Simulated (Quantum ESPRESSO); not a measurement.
# Grüneisen parameters and expansion of CdF2 (Fm-3m), part 4 of 8

Which modes of CdF2 drive its thermal expansion?

Quantum ESPRESSO 7.5; DFT PBE, scalar-relativistic, plane waves, SSSP efficiency pseudopotentials.

So far. Step 3 (Relaxation): After the last step pw.x solved the final cell once more on a basis chosen for it, which moves the energy without moving the atoms. Step 4 (Ground state at this cell): On a basis chosen for the relaxed cell the pressure is 0.11 GPa, small enough for phonons.

**5. Born charges and dielectric tensor**

In a polar crystal the Born charges and ε∞ give the long-range dipole term that a finite supercell misses. They are those of this k-mesh and were not tested on a denser one; where the gap is small they converge slowly, and the LO modes with them.

ph.in reads:

```
phonons
&INPUTPH
  prefix = 'x'
  outdir = './tmp'
  fildyn = 'x.dyn'
  tr2_ph = 1.0d-18
  epsil  = .true.
/
0.000000000 0.000000000 0.000000000
```

scf.in reads:

```
&CONTROL
  calculation = 'scf'
  prefix      = 'x'
  outdir      = './tmp'
  pseudo_dir  = './pseudo'
  tprnfor     = .true.
  tstress     = .true.
/
&SYSTEM
  ibrav       = 0
  nat         = 3
  ntyp        = 2
  ecutwfc     = 60.0
  ecutrho     = 480.0
  occupations = 'fixed'
  nbnd        = 15
/
&ELECTRONS
  conv_thr         = 1.0d-12
  mixing_beta      = 0.7
  electron_maxstep = 100
/
ATOMIC_SPECIES
 Cd    112.4140  Cd.upf
 F      18.9984  F.upf
CELL_PARAMETERS angstrom
     0.000000000    2.742626581    2.742626581
     2.742626581    0.000000000    2.742626581
     2.742626581    2.742626581    0.000000000
ATOMIC_POSITIONS crystal
 Cd     0.000000000   0.000000000   0.000000000
 F      0.250000000   0.250000000   0.250000000
 F      0.750000000   0.750000000   0.750000000
K_POINTS automatic
 8 8 8 0 0 0
```

Started as:

```sh
$ OMP_NUM_THREADS=1 mpirun -n 8 ph.x -nk 8 -in ph.in > ph.out
```

The log of the run:

```text
[banner, memory and clock lines left out]
Program PHONON v.7.5

     ./tmp/x.save/

     file Cd.upf: wavefunction(s)  4D renormalized

     IMPORTANT: XC functional enforced from input :
     Exchange-correlation= PBE
                           (   1   4   3   4   0   0   0)
     Any further DFT definition will be discarded
     Please, verify this is what you really want

     G-vector sticks info

     Reading collected, re-writing distributed wavefunctions in ./tmp/

     Number and degeneracy of irreps per q-point
       N         xq(1)         xq(2)         xq(3)   N irreps
       1   0.000000000   0.000000000   0.000000000       3
        3   3   3

     Calculation of q =    0.0000000   0.0000000   0.0000000

     phonons

     bravais-lattice index     =            0
     lattice parameter (alat)  =       7.3296  a.u.
     unit-cell volume          =     278.4368 (a.u.)^3
     number of atoms/cell      =            3
     number of atomic types    =            2
     kinetic-energy cut-off    =      60.0000  Ry
     charge density cut-off    =     480.0000  Ry
     convergence threshold     =      1.0E-18
     beta                      =       0.7000
     number of iterations used =            4
     Exchange-correlation= PBE
                           (   1   4   3   4   0   0   0)

     celldm(1)=    7.32960  celldm(2)=    0.00000  celldm(3)=    0.00000
     celldm(4)=    0.00000  celldm(5)=    0.00000  celldm(6)=    0.00000

     crystal axes: (cart. coord. in units of alat)
               a(1) = (  0.0000  0.7071  0.7071 )
               a(2) = (  0.7071  0.0000  0.7071 )
               a(3) = (  0.7071  0.7071  0.0000 )

     reciprocal axes: (cart. coord. in units 2 pi/alat)
               b(1) = ( -0.7071  0.7071  0.7071 )
               b(2) = (  0.7071 -0.7071  0.7071 )
               b(3) = (  0.7071  0.7071 -0.7071 )

     Atoms inside the unit cell:

     Cartesian axes

     site n.  atom      mass           positions (alat units)
        1  Cd    112.4140   tau(    1) = (    0.00000    0.00000    0.00000  )
        2  F      18.9984   tau(    2) = (    0.35355    0.35355    0.35355  )
        3  F      18.9984   tau(    3) = (    1.06066    1.06066    1.06066  )

     Computing dynamical matrix for
                    q = (   0.0000000   0.0000000   0.0000000 )

     49 Sym.Ops. (with q -> -q+G )

     G cutoff =  653.1946  (  49493 G-vectors)     FFT grid: ( 54, 54, 54)
     G cutoff =  326.5973  (  17477 G-vectors)  smooth grid: ( 40, 40, 40)
     number of k points=    29
                       cart. coord. in units 2pi/alat
        k(    1) = (   0.0000000   0.0000000   0.0000000), wk =   0.0039062
        k(    2) = (   0.0883883   0.0883883  -0.0883883), wk =   0.0312500
        k(    3) = (   0.1767767   0.1767767  -0.1767767), wk =   0.0312500
        k(    4) = (   0.2651650   0.2651650  -0.2651650), wk =   0.0312500
        k(    5) = (  -0.3535534  -0.3535534   0.3535534), wk =   0.0156250
        k(    6) = (   0.1767767   0.0000000   0.0000000), wk =   0.0234375
        k(    7) = (   0.2651650   0.0883883  -0.0883883), wk =   0.0937500
        k(    8) = (   0.3535534   0.1767767  -0.1767767), wk =   0.0937500
        k(    9) = (  -0.2651650  -0.4419417   0.4419417), wk =   0.0937500
        k(   10) = (  -0.1767767  -0.3535534   0.3535534), wk =   0.0937500
        k(   11) = (  -0.0883883  -0.2651650   0.2651650), wk =   0.0937500
        k(   12) = (   0.0000000  -0.1767767   0.1767767), wk =   0.0468750
        k(   13) = (   0.3535534   0.0000000   0.0000000), wk =   0.0234375
        k(   14) = (   0.4419417   0.0883883  -0.0883883), wk =   0.0937500
        k(   15) = (  -0.1767767  -0.5303301   0.5303301), wk =   0.0937500
        k(   16) = (  -0.0883883  -0.4419417   0.4419417), wk =   0.0937500
[...]
k(   22) = (   0.3535534   0.1767767   0.0000000), wk =   0.0937500
        k(   23) = (  -0.2651650  -0.4419417   0.6187184), wk =   0.1875000
        k(   24) = (  -0.1767767  -0.3535534   0.5303301), wk =   0.0937500
        k(   25) = (  -0.1767767  -0.5303301   0.7071068), wk =   0.0937500
        k(   26) = (  -0.0883883  -0.4419417   0.6187184), wk =   0.1875000
        k(   27) = (   0.0000000  -0.3535534   0.5303301), wk =   0.0937500
        k(   28) = (  -0.7071068   0.1767767  -0.0000000), wk =   0.0468750
        k(   29) = (  -0.7071068   0.3535534   0.0000000), wk =   0.0234375

     PseudoPot. # 1 for Cd read from file:
     ./pseudo/Cd.upf
     Pseudo is Ultrasoft + core correction, Zval = 12.0
     Using radial grid of 1239 points,  6 beta functions with:
                l(1) =   0
                l(2) =   0
                l(3) =   1
                l(4) =   1
                l(5) =   2
                l(6) =   2
     Q(r) pseudized with 0 coefficients

     PseudoPot. # 2 for F  read from file:
     ./pseudo/F.upf
     Pseudo is Ultrasoft, Zval =  7.0
     Using radial grid of  799 points,  4 beta functions with:
                l(1) =   0
                l(2) =   0
                l(3) =   1
                l(4) =   1
     Q(r) pseudized with  8 coefficients,  rinner =    0.950   0.950   0.950

     Mode symmetry, O_h (m-3m)  point group:

     Electric field:
     Dielectric constant
     Born effective charges as d Force / d E

     Atomic displacements:
     There are    3 irreducible representations

     Representation     1      3 modes -  To be done

     Representation     2      3 modes -  To be done

     Representation     3      3 modes -  To be done

     Alpha used in Ewald sum =   2.8000

     Electric Fields Calculation

      thresh= 1.000E-02 alpha_mix =  0.700 |ddv_scf|^2 =  7.466E-09

      thresh= 8.641E-06 alpha_mix =  0.700 |ddv_scf|^2 =  3.774E-10

      thresh= 1.943E-06 alpha_mix =  0.700 |ddv_scf|^2 =  2.795E-11

      thresh= 5.287E-07 alpha_mix =  0.700 |ddv_scf|^2 =  3.712E-13

      thresh= 6.093E-08 alpha_mix =  0.700 |ddv_scf|^2 =  3.460E-15

      thresh= 5.882E-09 alpha_mix =  0.700 |ddv_scf|^2 =  6.523E-17

      thresh= 8.077E-10 alpha_mix =  0.700 |ddv_scf|^2 =  7.809E-19

     End of electric fields calculation

          Dielectric constant in cartesian axis

          (       2.828860647       0.000000000      -0.000000000 )
          (       0.000000000       2.828860647       0.000000000 )
          (       0.000000000      -0.000000000       2.828860647 )

          Effective charges (d Force / dE) in cartesian axis without acoustic sum rule applied (asr)

           atom    1  Cd    Mean Z*:        2.46663
      Ex  (        2.46663       -0.00000        0.00000 )
      Ey  (        0.00000        2.46663        0.00000 )
      Ez  (        0.00000        0.00000        2.46663 )
           atom    2  F     Mean Z*:       -1.22902
      Ex  (       -1.22902       -0.00000       -0.00000 )
      Ey  (        0.00000       -1.22902        0.00000 )
      Ez  (        0.00000        0.00000       -1.22902 )
           atom    3  F     Mean Z*:       -1.22902
      Ex  (       -1.22902        0.00000       -0.00000 )
      Ey  (       -0.00000       -1.22902       -0.00000 )
      Ez  (       -0.00000       -0.00000       -1.22902 )

          Effective charges Sum: Mean:        0.00860
              0.00860        0.00000       -0.00000
              0.00000        0.00860        0.00000
             -0.00000       -0.00000        0.00860

          Effective charges (d Force / dE) in cartesian axis with asr applied:
           atom    1  Cd    Mean Z*:        2.46376
      E*x (        2.46376       -0.00000        0.00000 )
      E*y (        0.00000        2.46376        0.00000 )
      E*z (        0.00000        0.00000        2.46376 )
           atom    2  F     Mean Z*:       -1.23188
      E*x (       -1.23188       -0.00000       -0.00000 )
      E*y (        0.00000       -1.23188        0.00000 )
      E*z (        0.00000        0.00000       -1.23188 )
           atom    3  F     Mean Z*:       -1.23188
      E*x (       -1.23188        0.00000       -0.00000 )
      E*y (       -0.00000       -1.23188       -0.00000 )
      E*z (       -0.00000       -0.00000       -1.23188 )

     Representation #   1 modes #   1   2   3

     Self-consistent Calculation

      thresh= 1.000E-02 alpha_mix =  0.700 |ddv_scf|^2 =  4.549E-07

      thresh= 6.744E-05 alpha_mix =  0.700 |ddv_scf|^2 =  7.835E-10

      thresh= 2.799E-06 alpha_mix =  0.700 |ddv_scf|^2 =  1.979E-11

      thresh= 4.449E-07 alpha_mix =  0.700 |ddv_scf|^2 =  3.912E-13

      thresh= 6.254E-08 alpha_mix =  0.700 |ddv_scf|^2 =  1.313E-15

      thresh= 3.624E-09 alpha_mix =  0.700 |ddv_scf|^2 =  4.052E-18

      thresh= 2.013E-10 alpha_mix =  0.700 |ddv_scf|^2 =  8.330E-20

     End of self-consistent calculation

     Convergence has been achieved

     Representation #   2 modes #   4   5   6

     Self-consistent Calculation

      thresh= 1.000E-02 alpha_mix =  0.700 |ddv_scf|^2 =  2.600E-07

      thresh= 5.099E-05 alpha_mix =  0.700 |ddv_scf|^2 =  8.847E-10

[...]
End of self-consistent calculation

     Convergence has been achieved

     Representation #   3 modes #   7   8   9

     Self-consistent Calculation

      thresh= 1.000E-02 alpha_mix =  0.700 |ddv_scf|^2 =  5.329E-07

      thresh= 7.300E-05 alpha_mix =  0.700 |ddv_scf|^2 =  3.575E-09

      thresh= 5.979E-06 alpha_mix =  0.700 |ddv_scf|^2 =  8.932E-11

      thresh= 9.451E-07 alpha_mix =  0.700 |ddv_scf|^2 =  2.672E-12

      thresh= 1.635E-07 alpha_mix =  0.700 |ddv_scf|^2 =  2.677E-14

      thresh= 1.636E-08 alpha_mix =  0.700 |ddv_scf|^2 =  6.086E-16

      thresh= 2.467E-09 alpha_mix =  0.700 |ddv_scf|^2 =  4.712E-18

      thresh= 2.171E-10 alpha_mix =  0.700 |ddv_scf|^2 =  1.704E-19

     End of self-consistent calculation

     Convergence has been achieved

     Number of q in the star =    1
     List of q in the star:
          1   0.000000000   0.000000000   0.000000000

          Dielectric constant in cartesian axis

          (       2.828860647       0.000000000      -0.000000000 )
          (       0.000000000       2.828860647       0.000000000 )
          (       0.000000000      -0.000000000       2.828860647 )

          Effective charges (d Force / dE) in cartesian axis without acoustic sum rule applied (asr)

           atom    1  Cd    Mean Z*:        2.46663
      Ex  (        2.46663       -0.00000        0.00000 )
      Ey  (        0.00000        2.46663        0.00000 )
      Ez  (        0.00000        0.00000        2.46663 )
           atom    2  F     Mean Z*:       -1.22902
      Ex  (       -1.22902       -0.00000       -0.00000 )
      Ey  (        0.00000       -1.22902        0.00000 )
      Ez  (        0.00000        0.00000       -1.22902 )
           atom    3  F     Mean Z*:       -1.22902
      Ex  (       -1.22902        0.00000       -0.00000 )
      Ey  (       -0.00000       -1.22902       -0.00000 )
      Ez  (       -0.00000       -0.00000       -1.22902 )

          Effective charges Sum: Mean:        0.00860
              0.00860        0.00000       -0.00000
              0.00000        0.00860        0.00000
             -0.00000       -0.00000        0.00860

          Effective charges (d Force / dE) in cartesian axis with asr applied:
           atom    1  Cd    Mean Z*:        2.46376
      E*x (        2.46376       -0.00000        0.00000 )
      E*y (        0.00000        2.46376        0.00000 )
      E*z (        0.00000        0.00000        2.46376 )
           atom    2  F     Mean Z*:       -1.23188
      E*x (       -1.23188       -0.00000       -0.00000 )
      E*y (        0.00000       -1.23188        0.00000 )
      E*z (        0.00000        0.00000       -1.23188 )
           atom    3  F     Mean Z*:       -1.23188
      E*x (       -1.23188        0.00000       -0.00000 )
      E*y (       -0.00000       -1.23188       -0.00000 )
      E*z (       -0.00000       -0.00000       -1.23188 )

     Diagonalizing the dynamical matrix

     q = (    0.000000000   0.000000000   0.000000000 )

 **************************************************************************
     freq (    1) =       0.099950 [THz] =       3.333959 [cm-1]
     freq (    2) =       0.099950 [THz] =       3.333959 [cm-1]
     freq (    3) =       0.099950 [THz] =       3.333959 [cm-1]
     freq (    4) =       5.915550 [THz] =     197.321499 [cm-1]
     freq (    5) =       5.915550 [THz] =     197.321499 [cm-1]
     freq (    6) =       5.915550 [THz] =     197.321499 [cm-1]
     freq (    7) =       8.556872 [THz] =     285.426515 [cm-1]
     freq (    8) =       8.556872 [THz] =     285.426515 [cm-1]
     freq (    9) =       8.556872 [THz] =     285.426515 [cm-1]
 **************************************************************************

     Mode symmetry, O_h (m-3m)  point group:

     freq (   1-   3) =          3.3  [cm-1]   --> T_1u G_15  G_4- I
     freq (   4-   6) =        197.3  [cm-1]   --> T_1u G_15  G_4- I
     freq (   7-   9) =        285.4  [cm-1]   --> T_2g G_25' G_5+ R
```

Elapsed: 2.1 min, on 8 MPI ranks of Arm Neoverse V2, shared host; 16 min of CPU time.

ε∞:

```
2.83 0.00 0.00
0.00 2.83 0.00
0.00 0.00 2.83
```

Born charge (rows field, columns displacement), before the sum rule (e), principal values of the symmetric part by kind of site:

| atom | atoms with these values | low | middle | high | mean |
| --- | --- | --- | --- | --- | --- |
| Cd1 | 1 | 2.47 | 2.47 | 2.47 | 2.47 |
| F2 | 2 | -1.23 | -1.23 | -1.23 | -1.23 |

In full for F2:

```
-1.23  0.00  0.00
 0.00 -1.23  0.00
 0.00  0.00 -1.23
```

The Born charges sum to zero within 0.0086 e; the rest is removed before use. Acoustic frequencies in this log differ from zero by the error of the sum rule, which ph.x does not impose.

(Continued in part 5 of 8.)

[Logs are printed without paths, hosts, clocks, repeated set-up lines and the standing remarks that a program may print on its own settings, such as how far it seeks lower states.]

[Hosts, paths, dates, database ids (printed as entryN), source tags and the programs' standing remarks are cut or masked in the printed files.]

[A step with changed settings may run another functional than the one named; its input shows which.]

[Of the runs on displaced cells, only some may be shown.]
